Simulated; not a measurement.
**Charge state −1 of C_i (4-fold void) in SiC (F-43m)**

Aim: the structure, spin and electronic states of C_i (4-fold void) in SiC (F-43m) with charge −1. The model is a cell of 54 host atoms with 1 C put in.

Calculated with an electronic-structure code; plane-wave PAW DFT, r2SCAN; relaxation and single points of a defect supercell at fixed charge in a uniform background.

## Step 1: The structure

The cell holds 55 atoms: 27 Si and 28 C. Its edges and angles: a = 9.242 Å, b = 9.242 Å, c = 9.242 Å, α = 60.0°, β = 60.0°, γ = 60.0°. It derives from SiC (space group F-43m). Nearest the centre at fractional (0.250, 0.917, 0.250): C55 at 0.00 Å, Si21 at 1.89 Å, Si3 at 1.89 Å, Si19 at 1.89 Å, Si33 at 1.89 Å, C4 at 2.18 Å, C20 at 2.18 Å, C2 at 2.18 Å. The cell carries charge −1.

The host's dielectric constants go in as inputs: 7.06 for the electrons alone, 10.43 with the ions, computed on the host (DFPT, PBEsol, on the r2SCAN cell), and a cell off the functional's own equilibrium shifts the ionic part.

The cell's shortest repeat is 9.2 Å.

Spin is on, and the cell's moment is fixed at 1 μB.

## Step 2: Relaxation, r2SCAN

Random displacements of about 0.05 Å break the site symmetry at the start, so that the relaxation can reach a distorted minimum if there is one. Forces are taken on a 2×2×2 shifted mesh. The cell holds 1 electron more than the neutral one, with a uniform background that keeps it neutral on the whole. The electron count is odd, so at least one spin is unpaired; this run locks the moment at 1 μB.

The input, qm1_M1.relax/input.yaml:

```yaml
crystal:
  lattice:
    - [0.0, 6.53488873, 6.53488873]
    - [6.53488873, 0.0, 6.53488873]
    - [6.53488873, 6.53488873, 0.0]
  atoms:
    - { symbol: Si, position: [0.0, 0.0, 0.0] }
    - { symbol: C, position: [0.08333333, 0.08333333, 0.08333333] }
    - { symbol: Si, position: [0.0, 0.0, 0.33333333] }
    - { symbol: C, position: [0.08333333, 0.08333333, 0.41666667] }
    - { symbol: Si, position: [0.0, 0.0, 0.66666667] }
    - { symbol: C, position: [0.08333333, 0.08333333, 0.75] }
    - { symbol: Si, position: [0.0, 0.33333333, 0.0] }
    - { symbol: C, position: [0.08333333, 0.41666667, 0.08333333] }
    - { symbol: Si, position: [0.0, 0.33333333, 0.33333333] }
    - { symbol: C, position: [0.08333333, 0.41666667, 0.41666667] }
    - { symbol: Si, position: [0.0, 0.33333333, 0.66666667] }
    - { symbol: C, position: [0.08333333, 0.41666667, 0.75] }
    - { symbol: Si, position: [0.0, 0.66666667, 0.0] }
    - { symbol: C, position: [0.08333333, 0.75, 0.08333333] }
    - { symbol: Si, position: [0.0, 0.66666667, 0.33333333] }
    - { symbol: C, position: [0.08333333, 0.75, 0.41666667] }
    - { symbol: Si, position: [0.0, 0.66666667, 0.66666667] }
    - { symbol: C, position: [0.08333333, 0.75, 0.75] }
    - { symbol: Si, position: [0.33333333, 0.0, 0.0] }
    - { symbol: C, position: [0.41666667, 0.08333333, 0.08333333] }
    - { symbol: Si, position: [0.33333333, 0.0, 0.33333333] }
    - { symbol: C, position: [0.41666667, 0.08333333, 0.41666667] }
    - { symbol: Si, position: [0.33333333, 0.0, 0.66666667] }
    - { symbol: C, position: [0.41666667, 0.08333333, 0.75] }
    - { symbol: Si, position: [0.33333333, 0.33333333, 0.0] }
    - { symbol: C, position: [0.41666667, 0.41666667, 0.08333333] }
    - { symbol: Si, position: [0.33333333, 0.33333333, 0.33333333] }
    - { symbol: C, position: [0.41666667, 0.41666667, 0.41666667] }
    - { symbol: Si, position: [0.33333333, 0.33333333, 0.66666667] }
    - { symbol: C, position: [0.41666667, 0.41666667, 0.75] }
    - { symbol: Si, position: [0.33333333, 0.66666667, 0.0] }
    - { symbol: C, position: [0.41666667, 0.75, 0.08333333] }
    - { symbol: Si, position: [0.33333333, 0.66666667, 0.33333333] }
    - { symbol: C, position: [0.41666667, 0.75, 0.41666667] }
    - { symbol: Si, position: [0.33333333, 0.66666667, 0.66666667] }
    - { symbol: C, position: [0.41666667, 0.75, 0.75] }
    - { symbol: Si, position: [0.66666667, 0.0, 0.0] }
    - { symbol: C, position: [0.75, 0.08333333, 0.08333333] }
    - { symbol: Si, position: [0.66666667, 0.0, 0.33333333] }
    - { symbol: C, position: [0.75, 0.08333333, 0.41666667] }
    - { symbol: Si, position: [0.66666667, 0.0, 0.66666667] }
    - { symbol: C, position: [0.75, 0.08333333, 0.75] }
    - { symbol: Si, position: [0.66666667, 0.33333333, 0.0] }
    - { symbol: C, position: [0.75, 0.41666667, 0.08333333] }
    - { symbol: Si, position: [0.66666667, 0.33333333, 0.33333333] }
    - { symbol: C, position: [0.75, 0.41666667, 0.41666667] }
    - { symbol: Si, position: [0.66666667, 0.33333333, 0.66666667] }
    - { symbol: C, position: [0.75, 0.41666667, 0.75] }
    - { symbol: Si, position: [0.66666667, 0.66666667, 0.0] }
    - { symbol: C, position: [0.75, 0.75, 0.08333333] }
    - { symbol: Si, position: [0.66666667, 0.66666667, 0.33333333] }
    - { symbol: C, position: [0.75, 0.75, 0.41666667] }
    - { symbol: Si, position: [0.66666667, 0.66666667, 0.66666667] }
    - { symbol: C, position: [0.75, 0.75, 0.75] }
    - { symbol: C, position: [0.25, 0.916667, 0.25] }
  host:
    repeats: [3, 3, 3]
    atoms:
      - { symbol: Si, position: [0.0, 0.0, 0.0] }
      - { symbol: C, position: [0.25, 0.25, 0.25] }
total_charge: -1
basis:
  ecutwfc: 500
  xc_grid: 2
hamiltonian:
  xc: r2scan
  pseudopotentials: { kind: paw, paw: { folder: soft_1 } }
kpoints:
  mp_grid: { grid: [2, 2, 2], shift: [0.5, 0.5, 0.5] }
magnetization:
  spin_polarized: true
  initial_magnetization: 1
  spin_locking: { lock_magnetization: hard }
scf:
  occupations: { method: fixed }
  max_iter: 100
output:
  forces: true
  charged_corrections:
    epsilon: 7.06
    static_epsilon: 10.43
    defect_position: [0.25, 0.916667, 0.25]
relax:
  f_tol: 0.02
  max_steps: 80
  random_displacement: { amplitude: 0.05, seed: 3596 }
checkpoint:
  write: "../qm1_M1.relax.run"
  compress: false
  write_wavefunctions: true
  write_every: 100000
```

The run is started by

```bash
$ dft run input.yaml --threads 4 --pin off --max-ram 7536MiB --backend cpu --events-out ev --progress --plain --runs-dir out
```

Numbers of over 12 decimals in the logs are rounded to 6 here.

What it wrote:

```text
[... repeated set-up lines and file paths are left out, and long positions are rounded to six places ...]
Warning: This run holds its total moment fixed (magnetization.spin_locking.lock_magnetization: hard) and mixes its density by anderson or broyden (scf.mixing.algorithm, typed or taken by auto). [...]
Engine: dft, aarch64-unknown-linux-gnu
Pseudopotentials: kind: paw
Pseudopotential: Si, paw, valence charge 4, recommended cutoff 500 eV (meta_gga), soft_1/Si.paw
Pseudopotential: C, paw, valence charge 4, recommended cutoff 500 eV (meta_gga), soft_1/C.paw
Functional definition: r2SCAN
  parameter k0 = 0.174
  parameter k1 = 0.065
  parameter a1 = 4.9479
  exchange = r2scan_x(k0 = k0, k1 = k1, a1 = a1)
  correlation = r2scan_c
Crystal: 55 atoms, lattice volume = 558.142 Å³
Basis set: ecut = 500 eV, 14163 PW (Γ), exchange–correlation on 144×144×144 points (8 copies of the dense FFT grid, shifted against one another)
Bands: 166, of which v1, the nominal top of the filled ones, is band 111 counted from 1 (110 counted from 0)
Symmetry: 1 space group operations
k-points: 4 of 8 (time reversal used)
Non-local potential: Si, projectors of the file, l = 0: 2, l = 1: 2, l = 2: 1
Non-local potential: C, projectors of the file, l = 0: 2, l = 1: 2, l = 2: 1
PAW form: soft (Blöchl's): semilocal exchange-correlation on the pseudo side does not see the compensation charge
PAW frozen core: Si, regenerated for the run's functional (the file was generated under x = pbe(κ = 0.804, μ = 0.219515), c = pbe(β = 0.066725))
PAW frozen core: C, regenerated for the run's functional (the file was generated under x = pbe(κ = 0.804, μ = 0.219515), c = pbe(β = 0.066725))
PAW one-centre angular grid: Si, 302 points (default); XC on 160 Gauss nodes
PAW one-centre angular grid: C, 302 points (default); XC on 219 of its mesh's 2255 points in the sphere
Initial density: superposition of atomic densities (chi_scale 0.1, normalization cell)
Starting moments: Σ|m| = 1 μB on 55 of 55 sites
Initial wavefunctions: pseudopotential atomic-orbital guess
Functional: x = r2scan, c = r2scan; τ floored in thin density (d = 2e-4 eV/Å³)
SCF iter   1: F=—  HF=-24328.978277 eV  |F-HF|=—  |Δ(HF+E_count)|=         —  Δρ=7.24e-2 (↑7.24e-2 ↓7.10e-2)  dr2=1.44e2  dr2_τ=3.83e0  dr2_m=1.20e-1  M=1.000 μB ∫|m|=1.002 μB  β_m=1.20  ethr=3.10e-3  ⟨swp⟩=5.0  Hψ=4636  notcnv=0  defer=420
preconditioner: auto → Resta (q_TF=auto, 2.338 Å⁻¹)  ε∞=3.9  [insulator: Δε(μ)=0.045 eV  Ē_g=13.657 eV  n_scr=112 (ndim 8)  ℏωp=23.4 eV  f_vac=0.000  ε∞_Penn≈3.9]
spin=Collinear: Resta preconditioning applied to the charge; magnetization (m = ρ↑ − ρ↓) channel mixes plain (no charge-response kernel on spin).
SCF iter   2: F=—  HF=-24301.589870 eV  |F-HF|=—  |Δ(HF+E_count)|=    2.74e1  Δρ=4.19e-2 (↑4.19e-2 ↓4.19e-2)  dr2=4.69e1  dr2_τ=1.90e-1  dr2_m=1.50e-2  M=1.000 μB ∫|m|=1.193 μB  β_m=1.20  ethr=3.10e-3  ⟨swp⟩=3.0  Hψ=2335  notcnv=0  defer=424  κ⁻¹=1.0e0(r=1)
SCF iter   3: F=—  HF=-24293.207840 eV  |F-HF|=—  |Δ(HF+E_count)|=    8.38e0  Δρ=1.62e-2 (↑1.61e-2 ↓1.62e-2)  dr2=4.69e0  dr2_τ=2.02e-2  dr2_m=2.65e-2  M=1.000 μB ∫|m|=1.580 μB  β_m=1.20  ethr=3.10e-3  ⟨swp⟩=3.2  Hψ=2122  notcnv=0  defer=421  κ⁻¹=6.3e-2(r=2)
SCF iter   4: F=—  HF=-24293.478287 eV  |F-HF|=—  |Δ(HF+E_count)|=   2.70e-1  Δρ=1.11e-2 (↑1.11e-2 ↓1.11e-2)  dr2=1.65e0  dr2_τ=1.33e-2  dr2_m=4.28e-3  M=1.000 μB ∫|m|=1.706 μB  β_m=1.20  ethr=2.12e-3  ⟨swp⟩=3.0  Hψ=1527  notcnv=0  defer=427  κ⁻¹=2.2e-2(r=3)
SCF iter   5: F=—  HF=-24293.701556 eV  |F-HF|=—  |Δ(HF+E_count)|=   2.23e-1  Δρ=6.57e-3 (↑6.52e-3 ↓6.57e-3)  dr2=5.74e-1  dr2_τ=3.27e-3  dr2_m=3.40e-3  M=1.000 μB ∫|m|=1.861 μB  β_m=1.20  ethr=7.46e-4  ⟨swp⟩=2.2  Hψ=1185  notcnv=0  defer=428  κ⁻¹=1.9e-3(r=4)
SCF iter   6: F=—  HF=-24293.795400 eV  |F-HF|=—  |Δ(HF+E_count)|=   9.38e-2  Δρ=1.54e-3 (↑1.54e-3 ↓1.44e-3)  dr2=3.40e-2  dr2_τ=2.97e-4  dr2_m=8.66e-4  M=1.000 μB ∫|m|=2.023 μB  β_m=1.20  ethr=2.60e-4  ⟨swp⟩=3.4  Hψ=1853  notcnv=0  defer=428  κ⁻¹=2.7e-4(r=5)
SCF iter   7: F=—  HF=-24293.806520 eV  |F-HF|=—  |Δ(HF+E_count)|=   1.11e-2  Δρ=7.46e-4 (↑7.46e-4 ↓7.40e-4)  dr2=6.81e-3  dr2_τ=6.75e-5  dr2_m=3.71e-4  M=1.000 μB ∫|m|=1.989 μB  β_m=1.20  ethr=1.54e-5  ⟨swp⟩=3.0  Hψ=2077  notcnv=0  defer=428  κ⁻¹=8.5e-5(r=6)
SCF iter   8: F=—  HF=-24293.809851 eV  |F-HF|=—  |Δ(HF+E_count)|=   3.33e-3  Δρ=3.75e-4 (↑3.75e-4 ↓3.55e-4)  dr2=1.52e-3  dr2_τ=1.33e-5  dr2_m=2.58e-5  M=1.000 μB ∫|m|=1.955 μB  β_m=1.20  ethr=3.08e-6  ⟨swp⟩=3.4  Hψ=2048  notcnv=0  defer=428  κ⁻¹=7.6e-6(r=7)
SCF iter   9: F=—  HF=-24293.810503 eV  |F-HF|=—  |Δ(HF+E_count)|=   6.51e-4  Δρ=1.84e-4 (↑1.84e-4 ↓1.70e-4)  dr2=4.42e-4  dr2_τ=2.95e-6  dr2_m=1.96e-5  M=1.000 μB ∫|m|=1.958 μB  β_m=1.20  ethr=6.86e-7  ⟨swp⟩=2.1  Hψ=1832  notcnv=0  defer=428  κ⁻¹=2.4e-6(r=8)
SCF iter  10: F=—  HF=-24293.810741 eV  |F-HF|=—  |Δ(HF+E_count)|=   2.38e-4  Δρ=7.92e-5 (↑7.92e-5 ↓5.99e-5)  dr2=5.82e-5  dr2_τ=5.99e-7  dr2_m=7.19e-6  M=1.000 μB ∫|m|=1.968 μB  β_m=1.20  ethr=2.00e-7  ⟨swp⟩=2.6  Hψ=1835  notcnv=0  defer=428  κ⁻¹=1.2e-6(r=8)
SCF iter  11: F=—  HF=-24293.810809 eV  |F-HF|=—  |Δ(HF+E_count)|=   6.79e-5  Δρ=3.99e-5 (↑3.99e-5 ↓3.48e-5)  dr2=1.34e-5  dr2_τ=1.78e-7  dr2_m=2.79e-6  M=1.000 μB ∫|m|=1.973 μB  β_m=1.20  ethr=2.63e-8  ⟨swp⟩=3.0  Hψ=1971  notcnv=0  defer=428  κ⁻¹=9.1e-6(r=8)
SCF iter  12: F=—  HF=-24293.810835 eV  |F-HF|=—  |Δ(HF+E_count)|=   2.57e-5  Δρ=3.16e-5 (↑3.16e-5 ↓3.12e-5)  dr2=9.41e-6  dr2_τ=1.09e-7  dr2_m=2.33e-6  M=1.000 μB ∫|m|=1.976 μB  β_m=1.20  ethr=4.52e-9  ⟨swp⟩=5.0  Hψ=4413  notcnv=0  κ⁻¹=1.7e-6(r=8)
SCF iter  13: F=—  HF=-24293.810855 eV  |F-HF|=—  |Δ(HF+E_count)|=   2.07e-5  Δρ=2.96e-5 (↑2.96e-5 ↓2.49e-5)  dr2=5.18e-6  dr2_τ=6.28e-8  dr2_m=1.84e-6  M=1.000 μB ∫|m|=1.979 μB  β_m=1.20  ethr=4.26e-9  ⟨swp⟩=5.0  Hψ=3999  notcnv=0  κ⁻¹=1.5e-6(r=8)
SCF iter  14: F=—  HF=-24293.810884 eV  |F-HF|=—  |Δ(HF+E_count)|=   2.83e-5  Δρ=2.60e-5 (↑2.60e-5 ↓2.14e-5)  dr2=3.68e-6  dr2_τ=4.72e-8  dr2_m=1.45e-6  M=1.000 μB ∫|m|=1.983 μB  β_m=1.20  ethr=2.35e-9  ⟨swp⟩=5.0  Hψ=4511  notcnv=0  κ⁻¹=6.1e-6(r=8)
SCF iter  15: F=—  HF=-24293.810921 eV  |F-HF|=—  |Δ(HF+E_count)|=   3.78e-5  Δρ=1.95e-5 (↑1.95e-5 ↓1.87e-5)  dr2=2.73e-6  dr2_τ=3.78e-8  dr2_m=9.19e-7  M=1.000 μB ∫|m|=1.989 μB  β_m=1.20  ethr=1.66e-9  ⟨swp⟩=5.6  Hψ=4699  notcnv=0  κ⁻¹=2.0e-5(r=8)
SCF iter  16: F=—  HF=-24293.810944 eV  |F-HF|=—  |Δ(HF+E_count)|=   2.30e-5  Δρ=1.58e-5 (↑1.58e-5 ↓1.53e-5)  dr2=1.87e-6  dr2_τ=2.17e-8  dr2_m=5.36e-7  M=1.000 μB ∫|m|=1.995 μB  β_m=1.20  ethr=1.23e-9  ⟨swp⟩=5.0  Hψ=4684  notcnv=0  κ⁻¹=6.6e-5(r=8)
[...]
SCF iter   1: F=—  HF=-24299.001911 eV  |F-HF|=—  |Δ(HF+E_count)|=         —  Δρ=1.90e-4 (↑1.90e-4 ↓1.78e-4)  dr2=5.57e-4  dr2_τ=1.16e-4  dr2_m=4.91e-5  M=1.000 μB ∫|m|=1.148 μB  β_m=1.20  ethr=2.66e-6  ⟨swp⟩=5.0  Hψ=2664  notcnv=0  defer=428
SCF iter   2: F=—  HF=-24299.002090 eV  |F-HF|=—  |Δ(HF+E_count)|=   1.79e-4  Δρ=1.15e-4 (↑1.15e-4 ↓1.08e-4)  dr2=2.78e-4  dr2_τ=3.88e-7  dr2_m=1.12e-6  M=1.000 μB ∫|m|=1.148 μB  β_m=1.20  ethr=2.52e-7  ⟨swp⟩=2.0  Hψ=2282  notcnv=0  defer=428  κ⁻¹=1.0e0(r=1)
SCF iter   3: F=—  HF=-24299.002030 eV  |F-HF|=—  |Δ(HF+E_count)|=   6.00e-5  Δρ=6.11e-5 (↑5.97e-5 ↓6.11e-5)  dr2=7.90e-5  dr2_τ=1.21e-7  dr2_m=2.49e-7  M=1.000 μB ∫|m|=1.148 μB  β_m=1.20  ethr=1.26e-7  ⟨swp⟩=2.0  Hψ=1713  notcnv=0  defer=402  κ⁻¹=1.9e-1(r=2)
SCF iter   4: F=—  HF=-24299.001794 eV  |F-HF|=—  |Δ(HF+E_count)|=   2.36e-4  Δρ=1.94e-5 (↑1.94e-5 ↓1.75e-5)  dr2=5.80e-6  dr2_τ=3.45e-8  dr2_m=1.67e-7  M=1.000 μB ∫|m|=1.148 μB  β_m=1.20  ethr=3.57e-8  ⟨swp⟩=2.5  Hψ=1825  notcnv=0  defer=393  κ⁻¹=1.0e-2(r=3)
SCF iter   5: F=—  HF=-24299.001794 eV  |F-HF|=—  |Δ(HF+E_count)|=   7.41e-7  Δρ=9.69e-6 (↑9.38e-6 ↓9.69e-6)  dr2=1.41e-6  dr2_τ=7.22e-9  dr2_m=2.18e-8  M=1.000 μB ∫|m|=1.148 μB  β_m=1.20  ethr=2.63e-9  ⟨swp⟩=2.5  Hψ=1825  notcnv=0  defer=393  κ⁻¹=3.1e-3(r=4)
SCF iter   6: F=—  HF=-24299.001795 eV  |F-HF|=—  |Δ(HF+E_count)|=   3.67e-7  Δρ=5.21e-6 (↑4.62e-6 ↓5.21e-6)  dr2=3.54e-7  dr2_τ=2.05e-9  dr2_m=8.20e-9  M=1.000 μB ∫|m|=1.148 μB  β_m=1.20  ethr=6.37e-10  ⟨swp⟩=2.0  Hψ=1821  notcnv=0  defer=393  κ⁻¹=5.7e-4(r=5)
SCF iter   7: F=—  HF=-24299.001795 eV  |F-HF|=—  |Δ(HF+E_count)|=   1.39e-7  Δρ=1.82e-6 (↑1.82e-6 ↓1.67e-6)  dr2=4.65e-8  dr2_τ=3.66e-10  dr2_m=1.50e-9  M=1.000 μB ∫|m|=1.148 μB  β_m=1.20  ethr=4.52e-11  ⟨swp⟩=5.0  Hψ=3887  notcnv=0  κ⁻¹=1.2e-4(r=6)
SCF iter   8: F=-24299.001795 eV  HF=-24299.001795 eV  |F-HF|=1.95e-9  |Δ(HF+E_count)|=   2.12e-8  Δρ=7.23e-7 (↑7.23e-7 ↓6.89e-7)  dr2=9.28e-9  dr2_τ=5.44e-11  dr2_m=9.76e-11  M=1.000 μB ∫|m|=1.148 μB  ethr=2.11e-11  ⟨swp⟩=4.0  Hψ=3140  notcnv=0
SCF 16 converged in 8 iterations: F = -24299.001795 eV  dr2 = 9.28e-9
relax step  16: F+E_penalty+E_count = -24299.00179482 eV  Δ(F+E_penalty+E_count) = -2.519e-4 eV  max|allowed force component| = 1.648e-2 eV/Å  Δτ_max = 0.0061 Å  (8 SCF iters, accepted)
NSCF: frozen V_eff on 4 k-points
the band table was solved once a step of the walk had ended and its energy, with any forces and stress, was formed, with the checks that follow a solve (7725 applications of the Hamiltonian). They found nothing against the state; [...]
iter 1 solved again at ethr=4.20e-12 eV; its pass at ethr=3.10e-3 eV (dr2=9.29e-9 eV) is discarded
SCF iter   1: F=—  HF=-24299.001795 eV  |F-HF|=—  |Δ(HF+E_count)|=         —  Δρ=7.23e-7 (↑7.23e-7 ↓6.89e-7)  dr2=9.28e-9  dr2_τ=5.43e-11  dr2_m=9.78e-11  M=1.000 μB ∫|m|=1.148 μB  β_m=1.20  ethr=4.20e-12  ⟨swp⟩=1.0  Hψ=3688  notcnv=0
SCF iter   2: F=-24299.001795 eV  HF=-24299.001795 eV  |F-HF|=1.88e-9  |Δ(HF+E_count)|=   1.67e-9  Δρ=5.17e-7 (↑5.17e-7 ↓5.14e-7)  dr2=4.72e-9  dr2_τ=2.31e-11  dr2_m=4.71e-12  M=1.000 μB ∫|m|=1.148 μB  ethr=4.20e-12  ⟨swp⟩=3.0  Hψ=2504  notcnv=0
SCF 17 converged in 2 iterations: F = -24299.001795 eV  dr2 = 4.72e-9
NSCF: frozen V_eff on 4 k-points
the band table was solved once a step of the walk had ended and its energy, with any forces and stress, was formed, with the checks that follow a solve (4949 applications of the Hamiltonian). They found nothing against the state; [...]
SCF converged after 2 iterations
Stability not checked: this state was not tested for a lower state beside it, because the mixer in use, unlike msr1, does not test its closes by its own steps (another_mixer; see scf.mixing.algorithm and scf.lower_state_search)
Magnetization: 1.0000 μB (111.0000 up, 110.0000 down)
Absolute magnetization: 1.1511 μB (∫|ρ↑−ρ↓|, with the PAW one-centre terms)
Spin contamination: 0.0104 ħ² per cell (⟨S²⟩ above its minimum at these occupations)
Per-site moments (μB) at R_I (Å): [(0.000313061, 0.778164), (-0.000532269, 0.778716), (0.00111306, 0.778716), [... 52 left out ...]
Free energy (F): -24299.001795 eV
Harris-Foulkes:  -24299.001795 eV  (|F-HF|=1.88e-9)
Internal energy: -24299.001795 eV  (E = F + TS)
E sigma→0 (E₀):  -24299.001795 eV
Fermi energy:    11.473373 (↑ 11.473373, ↓ 10.973032) eV
--- Per-component energies (eV) ---
  E_band       = 730.914394
  E_kinetic    = 3744.713362
  E_local      = -2697.760358  (includes V_loc(G=0)·N_el)
  E_nonlocal   = 1220.455853
  E_hartree    = 923.004633
  E_xc         = -2803.990908
  E_vxc        = -3271.238783  (∫ρ·V_xc dr)
  E_paw        = -16842.342807  (= ΣΔE_a)
  E_vpaw       = -264.104682  (= ΣTr[D̂ρ^β])
  E_aug_tail   = 0.000397  (compensation charges beyond the density's cutoff)
  E_vtau       = 152.839420  (kinetic-family band-sum trace: ∫τ·v_τ [+ j·A + Jᵃ·Aᵃ] dr)
  E_ewald      = -7840.324604
  E_core_change = -2.757362  (= ΣΔE_core)
  E_smearing   = -0.000000  (= −TS)
  E_closure    = -0.000000  (closes the sum)
  E_deformation_potential = -18.297467  (in the stress; not in F)
  Σ components = -24299.001795   (vs F -24299.001795, Δ=0.00e0)
--- Forces (eV/Å), atoms counted from 1 ---
  atom   1  Si     0.00669494    -0.00192772     0.00549514
  atom   2  C     -0.00252250     0.00103763    -0.00179640
  atom   3  Si    -0.00197786    -0.00246195     0.00710151
  atom   4  C      0.00217811     0.00373994    -0.00432095
  [... 11 atoms left out ...]
  atom  16  C      0.00042519    -0.00062528    -0.00238115
  [... 2 atoms left out ...]
  atom  19  Si     0.00495137    -0.00211989     0.00050881
  atom  20  C     -0.00048813    -0.00061044    -0.00203331
  atom  21  Si    -0.00263937    -0.00993988     0.00517419
  [... 11 atoms left out ...]
  atom  33  Si     0.00002027     0.00416948    -0.00142313
  atom  34  C     -0.00339516     0.00419314    -0.00054462
  [... 20 atoms left out ...]
  atom  55  C      0.01644016    -0.00626052     0.01026334
  max |Σ_I F_I| component: 2.49e-3 eV/Å
--- Charged-cell corrections in eV (Makov–Payne, q = -1.000 e, ε = 10.430) ---
  F (periodic)     = -24299.001795  (uncorrected; the corrections below are reported, never added to it)
  E_corr1          = +0.242156  (monopole, q²α_M/2εL)
  F Makov-Payne    = -24298.759639  (F + E_corr1; no measured alignment; for a localised charge, not one spread in a band: unchecked)
  no potential alignment in this run, which stands beside a crystal: run the host's input off dft write-host-input, and read the two finished runs by dft place-levels (neither reads a slab, a wire or a sheet, whose cell leaves a vacuum)
--- Band table (eV; the first three rows and the last of 8) ---
  k-point 0 ↑: bands = ["-7.0162", "-6.1700", "-5.4368", "-4.8893", [... 158 left out ...] "18.3592", "18.3950", "18.5892", "18.6537"]
  k-point 1 ↑: bands = ["-6.8683", "-6.1186", "-5.8201", "-5.3961", [... 158 left out ...] "18.1915", "18.2402", "18.3455", "18.4218"]
  [... further k-points left out ...]
--- Relaxed structure (16 steps of the walk, 16 accepted, 0 SCFs on fresh bases) ---
  F+E_penalty+E_count = -24299.00179482 eV   max|allowed force component| = 1.648e-2 eV/Å
  atoms:
    - { symbol: Si, position: [-0.001694, 0.001167, -0.000896] }
    - { symbol: C, position: [0.082277, 0.083683, 0.083098] }
    - { symbol: Si, position: [0.000804, -0.001132, 0.333266] }
    - { symbol: C, position: [0.077288, 0.089456, 0.417775] }
    [... 11 atoms left out ...]
    - { symbol: C, position: [0.067166, 0.749078, 0.415101] }
    [... 2 atoms left out ...]
    - { symbol: Si, position: [0.332477, -0.001139, 0.001623] }
    - { symbol: C, position: [0.417061, 0.089710, 0.077880] }
    - { symbol: Si, position: [0.329147, 0.008122, 0.329835] }
    [... 11 atoms left out ...]
    - { symbol: Si, position: [0.311476, 0.654763, 0.312138] }
    - { symbol: C, position: [0.442334, 0.766315, 0.443714] }
    [... 20 atoms left out ...]
    - { symbol: C, position: [0.348984, 0.792543, 0.347535] }
```

The job ended after 19 min (4 threads of Arm Neoverse V1, shared host; peak memory 3.3 GiB; 73 min of CPU time).

(Continued in part 2 of 2.)

[Logs are printed without paths, hosts, clocks, repeated set-up lines and the standing remarks that a program may print on its own settings, such as how far it seeks lower states.]

[Hosts, paths, dates, database ids (printed as entryN), source tags and the programs' standing remarks are cut or masked in the printed files.]

[A defect's name tells the site on which it was built; relaxed atoms can leave that site.]

[For some hosts the program warned that the k-mesh of the response run may be too coarse for force constants and the static dielectric constant; such warnings are not shown here.]
